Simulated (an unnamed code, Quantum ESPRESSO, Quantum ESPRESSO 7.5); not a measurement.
## Band edges of 1T-NiTe2, 1 layer under strain

How do the band edges of 1T-NiTe2, 1 layer move against the vacuum when the sheet is stretched?

Calculated with Quantum ESPRESSO 7.5; plane-wave DFT, PBE, GBRV ultrasoft pseudopotentials (geometry by the unnamed code with PAW datasets; geometry under PBE).

## Step 1: Set-up

The cell holds 3 atoms: 2 Te and 1 Ni. Cell: a = 3.780 Å, b = 3.780 Å, c = 17.504 Å, α = 90.0°, β = 90.0°, γ = 120.0°. It derives from NiTe2. Vacuum lies along c.

Coordinates:

```cif
data_structure
_symmetry_space_group_name_H-M 'P 1'
_symmetry_Int_Tables_number 1
_cell_length_a 3.7800
_cell_length_b 3.7800
_cell_length_c 17.5040
_cell_angle_alpha 90.000
_cell_angle_beta 90.000
_cell_angle_gamma 120.000
_cell_volume 216.60
loop_
_atom_site_label
_atom_site_type_symbol
_atom_site_fract_x
_atom_site_fract_y
_atom_site_fract_z
_atom_site_occupancy
Te1 Te 0.66667 0.33333 0.42847 1
Ni2 Ni 0.00000 0.00000 0.50000 1
Te3 Te 0.33333 0.66667 0.57153 1
```

## Step 2: Geometry from the unnamed code

A relaxation in the unnamed code fixes the structure of this slab for the runs on it.

input.yaml reads:

```yaml
crystal:
  lattice:
    - [3.78, 0.0, 0.0]
    - [-1.89, 3.2735760263, 0.0]
    - [0.0, 0.0, 17.503961661]
  atoms:
    - { symbol: Te, position: [0.6666666667, 0.3333333333, 0.4284744303] }
    - { symbol: Ni, position: [0.0, 0.0, 0.5] }
    - { symbol: Te, position: [0.3333333333, 0.6666666667, 0.5715255697] }
kpoints:
  mp_grid: { grid: [12, 12, 1] }
hamiltonian:
  xc: pbe
scf:
  occupations: { method: fermi_dirac, width: 0.05 }
  convergence: { dr2_threshold: 1.0e-08 }
efield:
  axis: 3
  dipole_correction: true
  ramp_position: 0.97
  ramp_width: 0.04
relax:
  f_tol: 0.01
  cell: { fix: [c, alpha, beta] }
output:
  write_potential: true
  write_density: true
  volumetric_format: npy
```

Command:

```
> dft run input.yaml --threads 2 --pin off --max-ram 4096MiB --backend cpu --events-out ev --progress --plain --runs-dir out
```

Numbers of over 12 decimals in the logs are rounded to 6 here.

Log:

```text
Warning: relax.cell: scf.convergence.dr2_threshold = 1e-8 eV is looser than the 3e-10 eV advised for a relaxation that steers and ends on the stress (1e-10 eV for each atom of the cell: 3). What an SCF threshold leaves in a stress goes as its square root, and in the free energy as the threshold itself, and one threshold admits the most on a small cell: [figures from the program's tests cut] Set scf.convergence.dr2_threshold to 3e-10 eV or tighter. The threshold is an SCF's pass mark: one that does not reach it within its budget of iterations ends unconverged, or closes short of it on a stop that the run arms, and scf.convergence.dr2_threshold's page says what that costs each kind of run
Engine: dft, aarch64-unknown-linux-gnu
Pseudopotentials: kind: paw
Pseudopotential: Te, paw, valence charge 16, recommended cutoff 420 eV (normal), Te.paw
Pseudopotential: Ni, paw, valence charge 18, recommended cutoff 420 eV (normal), Ni.paw
Functional definition: PBE
  parameter kappa = 0.804
  parameter beta = 0.066725
  exchange = pbe_x(kappa = kappa, mu = beta*pi^2/3)
  correlation = pbe_c(beta = beta)
Crystal: 3 atoms, lattice volume = 216.596 Å³
Basis set: ecut = 420 eV, 4211 PW (Γ), exchange–correlation on 54×54×240 points (8 copies of the dense FFT grid, shifted against one another)
Bands: 30, of which v1, the nominal top of the filled ones, is band 25 counted from 1 (24 counted from 0)
Symmetry: 6 space group operations
k-points: 19 of 144 (time reversal used)
Non-local potential: Te, projectors of the file, l = 0: 2, l = 1: 2, l = 2: 2, l = 3: 2
Non-local potential: Ni, projectors of the file, l = 0: 3, l = 1: 2, l = 2: 3, l = 3: 1
PAW form: soft (Blöchl's): semilocal exchange-correlation on the pseudo side does not see the compensation charge
PAW one-centre angular grid: Te, 590 points (default); XC on 64 Gauss nodes
PAW one-centre angular grid: Ni, 590 points (default); XC on 64 Gauss nodes
Initial density: superposition of atomic densities (neutral atoms: chi_scale 0, normalization atom), corrected by the library's trained network
Initial wavefunctions: pseudopotential atomic-orbital guess
Functional: x = pbe(κ = 0.804, μ = 0.219515), c = pbe(β = 0.066725)
SCF iter   1: F=—  HF=-19799.977736 eV  |F-HF|=—  |Δ(HF+E_count)|=         —  Δρ=4.44e-3  dr2=3.81e-2  ethr=1.77e-3  p=0.001 e·Å  D=6.53e-4 V/Å  ΔV_dip=-0.01 eV  dr2_dipole=5.59e-6  V_vac-E_F(+/−)=4.33/4.35 eV  ⟨swp⟩=9.2  Hψ=2914  notcnv=0
efield: sawtooth ramp at fractional position 0.9700 (set: `efield.ramp_position`, or a place that a band, a saddle search or an elastic batch's reference lends), width 0.0400; the density the first Hamiltonian is built on has a dipole p = 0.001 e·Å; the dipole correction subtracts the counter field D = 6.53e-4 V/Å, which shifts the + side's vacuum level by -0.01 eV against the − side's; the planar-averaged density in the ramp window peaks in size at 7.0e-5 e/Å³
preconditioner: auto → LDOS  [insulator: Δε(μ)=0.166 eV  Ē_g=7.898 eV  σ=0.050 eV  W_gap=0.61  n_scr=40 (ndim 8)  ℏωp=11.8 eV  f_vac=0.648  D(μ)=0.76/eV (n_scr^D=4)  ε∞_Penn≈3.2  β→1.0]
SCF iter   2: F=—  HF=-19799.984616 eV  |F-HF|=—  |Δ(HF+E_count)|=   6.88e-3  Δρ=8.50e-3  dr2=1.32e-1  ethr=7.62e-5  p=-0.000 e·Å  D=-3.81e-4 V/Å  ΔV_dip=0.01 eV  dr2_dipole=7.03e-6  V_vac-E_F(+/−)=4.39/4.39 eV  ⟨swp⟩=4.1  Hψ=1489  notcnv=0  defer=1
SCF iter   3: F=—  HF=-19799.975810 eV  |F-HF|=—  |Δ(HF+E_count)|=   8.81e-3  Δρ=2.46e-3  dr2=8.44e-3  ethr=7.62e-5  p=-0.000 e·Å  D=-8.91e-5 V/Å  ΔV_dip=0.00 eV  dr2_dipole=1.59e-7  V_vac-E_F(+/−)=4.32/4.32 eV  ⟨swp⟩=2.4  Hψ=816  notcnv=0  defer=1
SCF iter   4: F=—  HF=-19799.974972 eV  |F-HF|=—  |Δ(HF+E_count)|=   8.38e-4  Δρ=2.59e-4  dr2=2.29e-4  ethr=1.69e-5  p=-0.000 e·Å  D=-2.95e-6 V/Å  ΔV_dip=0.00 eV  dr2_dipole=3.41e-8  V_vac-E_F(+/−)=4.32/4.32 eV  ⟨swp⟩=2.1  Hψ=793  notcnv=0  defer=1
SCF iter   5: F=—  HF=-19799.974947 eV  |F-HF|=—  |Δ(HF+E_count)|=   2.54e-5  Δρ=1.21e-4  dr2=2.43e-5  ethr=4.58e-7  p=-0.000 e·Å  D=-1.13e-5 V/Å  ΔV_dip=0.00 eV  dr2_dipole=8.00e-11  V_vac-E_F(+/−)=4.32/4.32 eV  ⟨swp⟩=2.1  Hψ=958  notcnv=0  defer=1
SCF iter   6: F=—  HF=-19799.974945 eV  |F-HF|=—  |Δ(HF+E_count)|=   1.33e-6  Δρ=1.05e-5  dr2=5.30e-7  ethr=4.85e-8  p=-0.000 e·Å  D=-1.11e-5 V/Å  ΔV_dip=0.00 eV  dr2_dipole=1.87e-11  V_vac-E_F(+/−)=4.32/4.32 eV  ⟨swp⟩=2.1  Hψ=736  notcnv=0  defer=1
SCF iter   7: F=—  HF=-19799.974969 eV  |F-HF|=—  |Δ(HF+E_count)|=   2.37e-5  Δρ=3.52e-6  dr2=6.27e-8  ethr=1.06e-9  p=-0.000 e·Å  D=-8.80e-6 V/Å  ΔV_dip=0.00 eV  dr2_dipole=6.03e-11  V_vac-E_F(+/−)=4.33/4.33 eV  ⟨swp⟩=3.4  Hψ=1145  notcnv=0  defer=1
SCF iter   8: F=—  HF=-19799.974969 eV  |F-HF|=—  |Δ(HF+E_count)|=   5.35e-8  Δρ=4.70e-6  dr2=4.29e-8  ethr=2.00e-11  p=-0.000 e·Å  D=-9.41e-6 V/Å  ΔV_dip=0.00 eV  dr2_dipole=4.55e-11  V_vac-E_F(+/−)=4.33/4.33 eV  ⟨swp⟩=9.4  Hψ=3660  notcnv=0
SCF iter   9: F=-19799.974969 eV  HF=-19799.974969 eV  |F-HF|=3.75e-9  |Δ(HF+E_count)|=   3.99e-9  Δρ=2.13e-7  dr2=1.40e-10  ethr=2.00e-11  p=-0.000 e·Å  D=-8.41e-6 V/Å  ΔV_dip=0.00 eV  dr2_dipole=1.38e-11  V_vac-E_F(+/−)=4.33/4.33 eV  ⟨swp⟩=7.8  Hψ=3573  notcnv=0
SCF 1 converged in 9 iterations: F = -19799.974969 eV  dr2 = 1.40e-10
  greatest PAW one-centre occupation: 1.000 electrons in one spin orbital (limit 2), on the Ni atom at site 1 (counted from 0), in its partial waves of l = 1
relax step   1: F+E_penalty+E_count = -19799.97496920 eV  Δ(F+E_penalty+E_count) = +0.000e0 eV  max|allowed force component| = 1.059e0 eV/Å  Δτ_max = 0.0000 Å  P = +1.894 GPa  Ω = 216.596 Å³  fix = [c, alpha, beta]  reactions: c +1.962 GPa  (9 SCF iters, accepted)
Crystal: 3 atoms, lattice volume = 215.651 Å³
Basis set: ecut = 420 eV, 4199 PW (Γ), exchange–correlation on 54×54×240 points (8 copies of the dense FFT grid, shifted against one another)
Initial density: handed on by an earlier stage of this run
Initial wavefunctions: those handed on with the density
iter 1 solved again at ethr=1.35e-4 eV; its pass at ethr=3.10e-3 eV (dr2=6.76e-2 eV) is discarded
SCF iter   1: F=—  HF=-19800.054119 eV  |F-HF|=—  |Δ(HF+E_count)|=         —  Δρ=7.10e-3  dr2=6.51e-2  ethr=1.35e-4  p=-0.000 e·Å  D=-9.22e-6 V/Å  ΔV_dip=0.00 eV  dr2_dipole=8.11e-12  V_vac-E_F(+/−)=4.53/4.53 eV  ⟨swp⟩=1.9  Hψ=3141  notcnv=0
[...]
relax step   4: F+E_penalty+E_count = -19800.09126187 eV  Δ(F+E_penalty+E_count) = -1.381e-3 eV  max|allowed force component| = 7.262e-2 eV/Å  Δτ_max = 0.0307 Å  P = +0.083 GPa  Ω = 218.142 Å³  energy of the carried Pulay correction = -1.086e-4 eV  fix = [c, alpha, beta]  reactions: c +0.145 GPa  (8 SCF iters, accepted)
[...]
relax step   5: F+E_penalty+E_count = -19800.09198870 eV  Δ(F+E_penalty+E_count) = -7.268e-4 eV  max|allowed force component| = 2.729e-3 eV/Å  Δτ_max = 0.0113 Å  P = +0.000 GPa  Ω = 217.495 Å³  energy of the carried Pulay correction = -6.327e-5 eV  fix = [c, alpha, beta]  reactions: c -0.004 GPa  (6 SCF iters, accepted)
Initial wavefunctions: pseudopotential atomic-orbital guess (no wavefunctions were taken with the density)
iter 1 solved again at ethr=1.68e-6 eV; its pass at ethr=3.10e-3 eV (dr2=8.42e-4 eV) is discarded
SCF iter   1: F=—  HF=-19800.089674 eV  |F-HF|=—  |Δ(HF+E_count)|=         —  Δρ=1.02e-4  dr2=7.54e-7  ethr=1.68e-6  p=-0.000 e·Å  D=-3.08e-6 V/Å  ΔV_dip=0.00 eV  dr2_dipole=3.76e-12  V_vac-E_F(+/−)=4.45/4.45 eV  ⟨swp⟩=3.1  Hψ=4232  notcnv=0
efield: sawtooth ramp at fractional position 0.9700 (set: `efield.ramp_position`, or a place that a band, a saddle search or an elastic batch's reference lends), width 0.0400; the density the first Hamiltonian is built on has a dipole p = -0.000 e·Å; the dipole correction subtracts the counter field D = -3.08e-6 V/Å, which shifts the + side's vacuum level by +0.00 eV against the − side's; the planar-averaged density in the ramp window peaks in size at 4.4e-6 e/Å³
eigensolver tolerance schedule: the retry pair's looser diagonalisation over-reported the residual by 1115.16 of it (diagonalisation noise at 1.54 of the residual, at the tolerance the schedule requests for it); recorded, not acted on — ethr = c·dr2/N_el stays at c = 1.0e-1
preconditioner: auto → LDOS  [insulator: Δε(μ)=0.147 eV  Ē_g=7.629 eV  σ=0.050 eV  W_gap=0.63  n_scr=40 (ndim 8)  ℏωp=11.8 eV  f_vac=0.636  D(μ)=1.23/eV (n_scr^D=4)  ε∞_Penn≈3.4  β→1.0]
SCF iter   2: F=—  HF=-19800.092046 eV  |F-HF|=—  |Δ(HF+E_count)|=   2.37e-3  Δρ=1.11e-5  dr2=5.69e-7  ethr=1.51e-9  p=-0.000 e·Å  D=-2.53e-6 V/Å  ΔV_dip=0.00 eV  dr2_dipole=2.80e-12  V_vac-E_F(+/−)=4.46/4.46 eV  ⟨swp⟩=3.8  Hψ=1394  notcnv=0
SCF iter   3: F=—  HF=-19800.092018 eV  |F-HF|=—  |Δ(HF+E_count)|=   2.81e-5  Δρ=1.13e-5  dr2=1.71e-7  ethr=1.14e-9  p=-0.000 e·Å  D=-2.88e-6 V/Å  ΔV_dip=0.00 eV  dr2_dipole=1.42e-13  V_vac-E_F(+/−)=4.45/4.45 eV  ⟨swp⟩=2.8  Hψ=981  notcnv=0
SCF iter   4: F=—  HF=-19800.092035 eV  |F-HF|=—  |Δ(HF+E_count)|=   1.78e-5  Δρ=5.68e-6  dr2=4.09e-8  ethr=3.43e-10  p=-0.000 e·Å  D=-2.93e-6 V/Å  ΔV_dip=0.00 eV  dr2_dipole=9.62e-14  V_vac-E_F(+/−)=4.45/4.45 eV  ⟨swp⟩=2.8  Hψ=1002  notcnv=0
SCF iter   5: F=—  HF=-19800.092044 eV  |F-HF|=—  |Δ(HF+E_count)|=   9.18e-6  Δρ=2.35e-6  dr2=1.08e-8  ethr=8.17e-11  p=-0.000 e·Å  D=-2.90e-6 V/Å  ΔV_dip=0.00 eV  dr2_dipole=8.91e-14  V_vac-E_F(+/−)=4.45/4.45 eV  ⟨swp⟩=2.3  Hψ=693  notcnv=0
iter 6 met the thresholds in force, and the SCF goes on: an eigenvalue changes by 3.83 meV, over its tolerance of 3.16 meV (output.eigenvalues, Limitations)
SCF iter   6: F=-19800.092045 eV  HF=-19800.092045 eV  |F-HF|=9.29e-8  |Δ(HF+E_count)|=   9.17e-7  Δρ=4.99e-7  dr2=3.10e-10  ethr=2.00e-11  p=-0.000 e·Å  D=-2.92e-6 V/Å  ΔV_dip=0.00 eV  dr2_dipole=3.01e-15  V_vac-E_F(+/−)=4.45/4.45 eV  ⟨swp⟩=12.8  Hψ=3857  notcnv=0
SCF iter   7: F=-19800.092045 eV  HF=-19800.092045 eV  |F-HF|=4.69e-9  |Δ(HF+E_count)|=   8.85e-8  Δρ=6.22e-8  dr2=1.49e-11  ethr=1.00e-12  p=-0.000 e·Å  D=-2.91e-6 V/Å  ΔV_dip=0.00 eV  dr2_dipole=2.08e-16  V_vac-E_F(+/−)=4.45/4.45 eV  ⟨swp⟩=6.7  Hψ=3205  notcnv=0
SCF 6 converged in 7 iterations: F = -19800.092045 eV  dr2 = 1.49e-11
relax step   6: F+E_penalty+E_count = -19800.09204549 eV  Δ(F+E_penalty+E_count) = -5.679e-5 eV  max|allowed force component| = 2.734e-3 eV/Å  Δτ_max = 0.0000 Å  P = -0.000 GPa  Ω = 217.495 Å³  fix = [c, alpha, beta]  reactions: c -0.005 GPa  stress off target by 2.18e-3 GPa on what of the cell is left free  SCF on the basis re-selected at this cell (its energy is not comparable with the rows above)  (7 SCF iters)
basis re-selected at this cell: Δ(F+E_penalty+E_count) = -5.679e-5 eV, ΔP = -0.001 GPa vs the last step (what re-selecting the basis moved, of the pressure what is left beyond the Pulay correction that the steps carried, after the strain that the cell walked since its last selection, with what the two solves' SCF thresholds leave and, on support functions, any second-order correction that the steps lacked; it is no m [...]
SCF converged after 7 iterations
an eigenvalue changed by more than its tolerance at an iteration that met the thresholds in force, so the SCF went on 1 time: the last check found none over its tolerance
Free energy (F): -19800.092045 eV
Harris-Foulkes:  -19800.092045 eV  (|F-HF|=4.69e-9)
Internal energy: -19800.080902 eV  (E = F + TS)
E sigma→0 (E₀):  -19800.086474 eV
Entropy (-TS):   -0.011144 eV (-3.715 meV/atom)
Fermi energy:    0.831090 eV
Dipole field:    D = -0.000003 V/Å  (p = -0.000003 e·Å, saw-weighted, corrected)
Work function:   Φ+ = 4.4540 eV   Φ− = 4.4539 eV
Levels:          The Fermi level and band energies are counted from a zero that moves with the ramp; work functions are not
--- Per-component energies (eV) ---
  E_band       = -1392.185820
  E_kinetic    = 644.327634
  E_local      = -37633.839526  (includes V_loc(G=0)·N_el)
  E_nonlocal   = 15.863485
  E_hartree    = 18593.346361
  E_xc         = -332.981428
  E_vxc        = -317.075739  (∫ρ·V_xc dr)
  E_paw        = -10956.063628  (= ΣΔE_a)
  E_vpaw       = -1288.155028  (= ΣTr[D̂ρ^β])
  E_aug_tail   = 0.000107  (compensation charges beyond the density's cutoff)
  E_efield     = 0.000000  (sawtooth field / dipole correction)
  E_vefield    = 0.000025  (∫n·V_field dr)
  E_ewald      = 9869.266093
  E_smearing   = -0.011144  (= −TS)
  E_closure    = -0.000000  (closes the sum)
  Σ components = -19800.092045   (vs F -19800.092045, Δ=0.00e0)
--- Forces (eV/Å), atoms counted from 1 ---
  atom   1  Te    -0.00000000    -0.00000000     0.00273409
  atom   2  Ni    -0.00000000    -0.00000000    -0.00000050
  atom   3  Te     0.00000000     0.00000000    -0.00273361
  max |Σ_I F_I| component: 1.90e-8 eV/Å
--- Stress (GPa, compression-positive) ---
        0.002183      -0.000000      -0.000000
       -0.000000       0.002183      -0.000000
       -0.000000      -0.000000      -0.005458
  P = ⅓ Tr σ = -0.0004 GPa (-0.004 kbar)
--- Band table (eV; the first three rows and the last of 19) ---
  k-point 0: bands = [... 21 lower, -0.9564, 0.0329, 1.2039, 1.2039, 2.3706, 2.3706, 4.5251, 4.9317, ... 1 higher]
  k-point 1: bands = [... 21 lower, -1.0060, 0.1414, 0.6855, 1.0064, 1.9475, 2.3638, 4.6496, 5.0637, ... 1 higher]
  k-point 2: bands = [... 21 lower, -1.1719, -0.1959, 0.4123, 0.5430, 1.1550, 2.3178, 4.9381, 5.2672, ... 1 higher]
  k-point 18: bands = [... 21 lower, -2.0602, -1.4396, -0.9010, -0.9010, 1.1135, 1.1135, 5.2319, 7.1582, ... 1 higher]
--- Relaxed structure (5 steps of the walk, 5 accepted, 1 SCFs on fresh bases) ---
  F+E_penalty+E_count = -19800.09204549 eV   max|allowed force component| = 2.734e-3 eV/Å   (the final SCF, on the basis selected at the relaxed cell)
  cell:  # Å, volume = 217.4952 Å³
    - [3.787838, 0.0, 0]
    - [-1.893919, 3.280364, 0]
    - [0, 0, 17.503961661]
  atoms:
    - { symbol: Te, position: [0.666667, 0.333333, 0.422236] }
    - { symbol: Ni, position: [0, 0, 0.500000] }
    - { symbol: Te, position: [0.333333, 0.666667, 0.577764] }
```

Run time: 28 s. Hardware: 2 threads of Arm Neoverse V2, shared host; peak memory 0.48 GiB.

Step by step:

| step | energy less that of the first step (eV) | largest force component (eV/Å) | pressure (GPa) | volume (Å³) |
| --- | --- | --- | --- | --- |
| 1 | 0.0000 | 1.0591 | 1.89 | 216.60 |
| 2 | -0.0727 | 0.5191 | -0.94 | 215.65 |
| 3 | -0.1149 | 0.1202 | -0.13 | 216.31 |
| 4 | -0.1163 | 0.0726 | 0.08 | 218.14 |
| 5 | -0.1170 | 0.0027 | 0.00 | 217.50 |
| 6* | -0.1171 | 0.0027 | 0.00 | 217.50 |

Relaxation steps marked * repeat the geometry before them on a plane-wave basis chosen anew for their cell, so energy and pressure can jump there.

| cell as run | before | after | change |
| --- | --- | --- | --- |
| a (Å) | 3.780 | 3.788 | +0.2 % |
| b (Å) | 3.780 | 3.788 | +0.2 % |

The atoms that moved most (Å, along periodic axes as changes of fractional coordinates times the final cell, across vacuum about the mean position):

| atom | dx | dy | dz | length |
| --- | --- | --- | --- | --- |
| Te1 | 0.000 | 0.000 | -0.109 | 0.109 |
| Te3 | 0.000 | 0.000 | 0.109 | 0.109 |

Final coordinates:

```xyz
3
Lattice="3.7878 0.0000 0.0000 -1.8939 3.2804 0.0000 0.0000 0.0000 17.5040" Properties=species:S:1:pos:R:3
Te    1.8939    1.0935    7.3908
Ni    0.0000    0.0000    8.7520
Te    0.0000    2.1869   10.1132
```

Numbers from this step:

```
free energy                     : -19800.0920 eV
energy at zero smearing         : -19800.0865 eV
smearing term TS                : 0.01114 eV
Fermi energy                    : 0.8311 eV
symmetry operations             : 6
work function of the upper face : 4.454 eV
work function of the lower face : 4.454 eV
dipole along the normal         : -3.48e-6 e·Å
```

(Continued in part 2 of 2.)

[Logs are printed without paths, hosts, clocks, repeated set-up lines and the standing remarks that a program may print on its own settings, such as how far it seeks lower states.]

[Hosts, paths, dates, database ids (printed as entryN), source tags and the programs' standing remarks are cut or masked in the printed files.]

[Maps of the electrostatic potential energy from the unnamed code leave out the sawtooth potential of an applied field or a dipole correction, so their vacuum need not be flat; planar profiles and work functions include it.]
